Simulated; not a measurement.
# Simulated STM of Cu(110)-(2x1)-S, longbridge site, part 2 of 2

What would an STM show on Cu(110)-(2x1)-S, longbridge site at several biases?

Plane-wave DFT, PBE, built-in PAW (the session's first sound run).

So far, work function, upper face (eV): step 2 (relaxation) 5.11; step 3 (band densities for the images) 5.13.

### 4. The same run with other settings

A run with a changed input: it repeats the earlier run that gave the images with kpoints.mp_grid.grid from [16, 12, 1] to [4, 3, 1]; its output block differs too.

Input file input.yaml:

```yaml
crystal:
  lattice:
    - [3.61, 0.0, 0.0]
    - [0.0, 5.1053109602, 0.0]
    - [0.0, 0.0, 23.7126537985]
  atoms:
    - { symbol: Cu, position: [0.0, 0.0, 0.3584584025] }
    - { symbol: Cu, position: [0.0, 0.5, 0.3584584025] }
    - { symbol: Cu, position: [0.5, 0.25, 0.4122831558] }
    - { symbol: Cu, position: [0.5, 0.75, 0.4122831558] }
    - { symbol: Cu, position: [0.0, 0.0, 0.4649278129] }
    - { symbol: Cu, position: [0.0, 0.5, 0.4669798812] }
    - { symbol: Cu, position: [0.5, 0.2510512076, 0.5211201426] }
    - { symbol: Cu, position: [0.5, 0.7489487924, 0.5211201426] }
    - { symbol: Cu, position: [0.0, 0.0, 0.5721224942] }
    - { symbol: Cu, position: [0.0, 0.5, 0.573185462] }
    - { symbol: S, position: [0.5, 0.0, 0.6200621437] }
kpoints:
  mp_grid: { grid: [4, 3, 1] }
hamiltonian:
  xc: pbe
scf:
  occupations: { method: fermi_dirac, width: 0.05 }
  convergence: { dr2_threshold: 1.0e-09 }
  n_extra_bands: 23
efield:
  axis: 3
  dipole_correction: true
  ramp_position: 0.97
  ramp_width: 0.06
output:
  band_densities: [{ e_range: [-1.0, 0] }, { e_range: [0, 1.0] }]
  write_potential: true
  write_density: true
  volumetric_format: npy
```

Run with:

```
$ dft run input.yaml --threads 4 --pin off --max-ram 6144MiB --backend cpu --events-out ev --progress --plain --runs-dir out
```

It took 29 s on 4 threads of Arm Neoverse N1, shared host; peak memory 1.4 GiB; 1.9 min of CPU time.

| quantity | this run | earlier run | difference |
| --- | --- | --- | --- |
| work function, upper face (eV) | 5.151 | 5.130 | 0.021 |
| work function, lower face (eV) | 4.243 | 4.243 | -1.6e-4 |
| dipole along the normal (e·Å) | -0.09248 | -0.09034 | -0.0021 |
| decay constant at -1 V (Å⁻¹) | 1.310 | 1.324 | -0.013 |
| corrugation at -1 V, setpoint from 3 Å (Å) | 0.9731 | 0.9731 | 3.3e-5 |
| decay constant at +1 V (Å⁻¹) | 1.198 | 1.168 | 0.030 |
| corrugation at +1 V, setpoint from 3 Å (Å) | 1.373 | 1.125 | 0.25 |

What moves beyond 0.01 in its unit (for the dipole 0.5 % and 5e-5 e·Å, for corrugations under 0.1 Å a tenth of their size): corrugation at +1 V, setpoint from 3 Å (+0.248 Å), dipole along the normal (-0.00214 e·Å), decay constant at +1 V (+0.0299 Å⁻¹), work function, upper face (+0.0209 eV) and decay constant at -1 V (-0.0134 Å⁻¹).

The change shows in the results, which are not taken further.

### 5. Varying the input: basis.ecutwfc = "800 eV"

Another changed input: it repeats the earlier run that gave the images with basis.ecutwfc to 800 eV; its output block differs too.

Edit input.yaml of step 4 so:

```diff
@@ -18,3 +18,3 @@
 kpoints:
-  mp_grid: { grid: [4, 3, 1] }
+  mp_grid: { grid: [16, 12, 1] }
 hamiltonian:
@@ -35 +35,3 @@
   volumetric_format: npy
+basis:
+  ecutwfc: "800 eV"
```

Wall time 11 min (4 threads); peak memory 5.3 GiB; 42 min of CPU time.

Numbers from this step:

- energy at zero smearing: -67151.1030 eV
- work function, lower face: 4.242 eV
- dipole along the normal: -0.09039 e·Å
- decay constant at -1 V: 1.323 Å⁻¹
- decay constant at +1 V: 1.167 Å⁻¹
- step between the vacuum levels: 0.8875 eV

Tip height over the top atom over a1 and a2. Constant current at the density 3.611e-05 e/Å^3, sample bias -1 V.

Ten even steps from '0' (2.33 Å) to '9' (3.30 Å):
```
777889999999998877
777888999999988877
667788999999988776
666778889998887766
556677888888877665
445566777777766554
344556667776665544
233445556665554433
122334445554443322
011223334443332211
000112233333221100
000112223332221100
000112233333221100
011223334443332211
122334445554443322
233445556665554433
344556667776665544
445566777777766554
556677888888877665
666778889998887766
667788999999988776
777888999999988877
777889999999998877
777889999999998877
```
Columns: a1 from 0 to 0.944; rows upwards: a2 from 0 to 0.958.

Tip height over the top atom over a1 and a2. Constant current at the density 6.647e-05 e/Å^3, sample bias +1 V.

Ten even steps from '_' (2.22 Å) to '@' (3.35 Å):
```
######%%%%@@@@@@@@@@@@@@@@@@%%%%####
######%%%%%%@@@@@@@@@@@@@@%%%%%%####
****####%%%%%%@@@@@@@@@@%%%%%%####**
******####%%%%%%%%%%%%%%%%%%####****
++++****######%%%%%%%%%%######****++
====++++****##############****++++==
--======++++**************++++======
::::----====++++++++++++++====----::
....::::----==============----::::..
____....::::--------------::::....__
________....::::::::::::::....______
________......::::::::::......______
________....::::::::::::::....______
____....::::--------------::::....__
....::::----==============----::::..
::::----====++++++++++++++====----::
--======++++**************++++======
====++++****##############****++++==
++++****######%%%%%%%%%%######****++
******####%%%%%%%%%%%%%%%%%%####****
****####%%%%%%@@@@@@@@@@%%%%%%####**
######%%%%%%@@@@@@@@@@@@@@%%%%%%####
######%%%%@@@@@@@@@@@@@@@@@@%%%%####
######%%%%@@@@@@@@@@@@@@@@@@%%%%####
```
Columns: a1 from 0 to 0.944; rows upwards: a2 from 0 to 0.958.

| quantity | this run | earlier run | difference |
| --- | --- | --- | --- |
| work function, upper face (eV) | 5.130 | 5.130 | -8.5e-6 |
| work function, lower face (eV) | 4.242 | 4.243 | -4.9e-4 |
| dipole along the normal (e·Å) | -0.09039 | -0.09034 | -4.9e-5 |
| decay constant at -1 V (Å⁻¹) | 1.323 | 1.324 | -5.1e-4 |
| corrugation at -1 V, setpoint from 3 Å (Å) | 0.9738 | 0.9731 | 7.3e-4 |
| decay constant at +1 V (Å⁻¹) | 1.167 | 1.168 | -5.5e-4 |
| corrugation at +1 V, setpoint from 3 Å (Å) | 1.127 | 1.125 | 0.0014 |

Nothing in the table moves by 0.01 in its unit (for the dipole 0.5 % and 5e-5 e·Å). The run took 13 SCF cycles against 14.

### 6. Results

```
work function                                                       : 5.13 eV
filled states, sample bias -0.3 V, setpoint the mean density at 3 Å : corrugation 0.82 Å, highest over S
filled states, sample bias -0.3 V, setpoint the mean density at 5 Å : corrugation 0.29 Å, highest over S
filled states, sample bias -1 V, setpoint the mean density at 3 Å   : corrugation 0.97 Å, highest over S
filled states, sample bias -1 V, setpoint the mean density at 5 Å   : corrugation 0.43 Å, highest over S
filled states, sample bias -2 V, setpoint the mean density at 3 Å   : corrugation 0.82 Å, highest over S
filled states, sample bias -2 V, setpoint the mean density at 5 Å   : corrugation 0.41 Å, highest over S
empty states, sample bias +0.3 V, setpoint the mean density at 3 Å  : corrugation 1.0 Å, highest over S
empty states, sample bias +0.3 V, setpoint the mean density at 5 Å  : corrugation 0.35 Å, highest over S
empty states, sample bias +1 V, setpoint the mean density at 3 Å    : corrugation 1.1 Å, highest over S
empty states, sample bias +1 V, setpoint the mean density at 5 Å    : corrugation 0.42 Å, highest over S
empty states, sample bias +2 V, setpoint the mean density at 3 Å    : corrugation 0.73 Å, highest over S
empty states, sample bias +2 V, setpoint the mean density at 5 Å    : corrugation 0.31 Å, highest over S
```

In words: The bright spots lie over S in the filled states and over S in the empty states, with corrugations from 0.29 to 1.1 Å. Between 3 and 5 Å the density falls as exp(−2κz) with κ from 1.08 to 1.37 Å⁻¹, so the current drops by a factor of 8.7 to 15 per ångström. The Tersoff-Hamann model takes an s-wave tip and leaves out forces between tip and sample. The in-plane cell was held at the value typed in, not relaxed.

[Logs are printed without paths, hosts, clocks, repeated set-up lines and the standing remarks that a program may print on its own settings, such as how far it seeks lower states.]

[Hosts, paths, dates, database ids (printed as entryN), source tags and the programs' standing remarks are cut or masked in the printed files.]
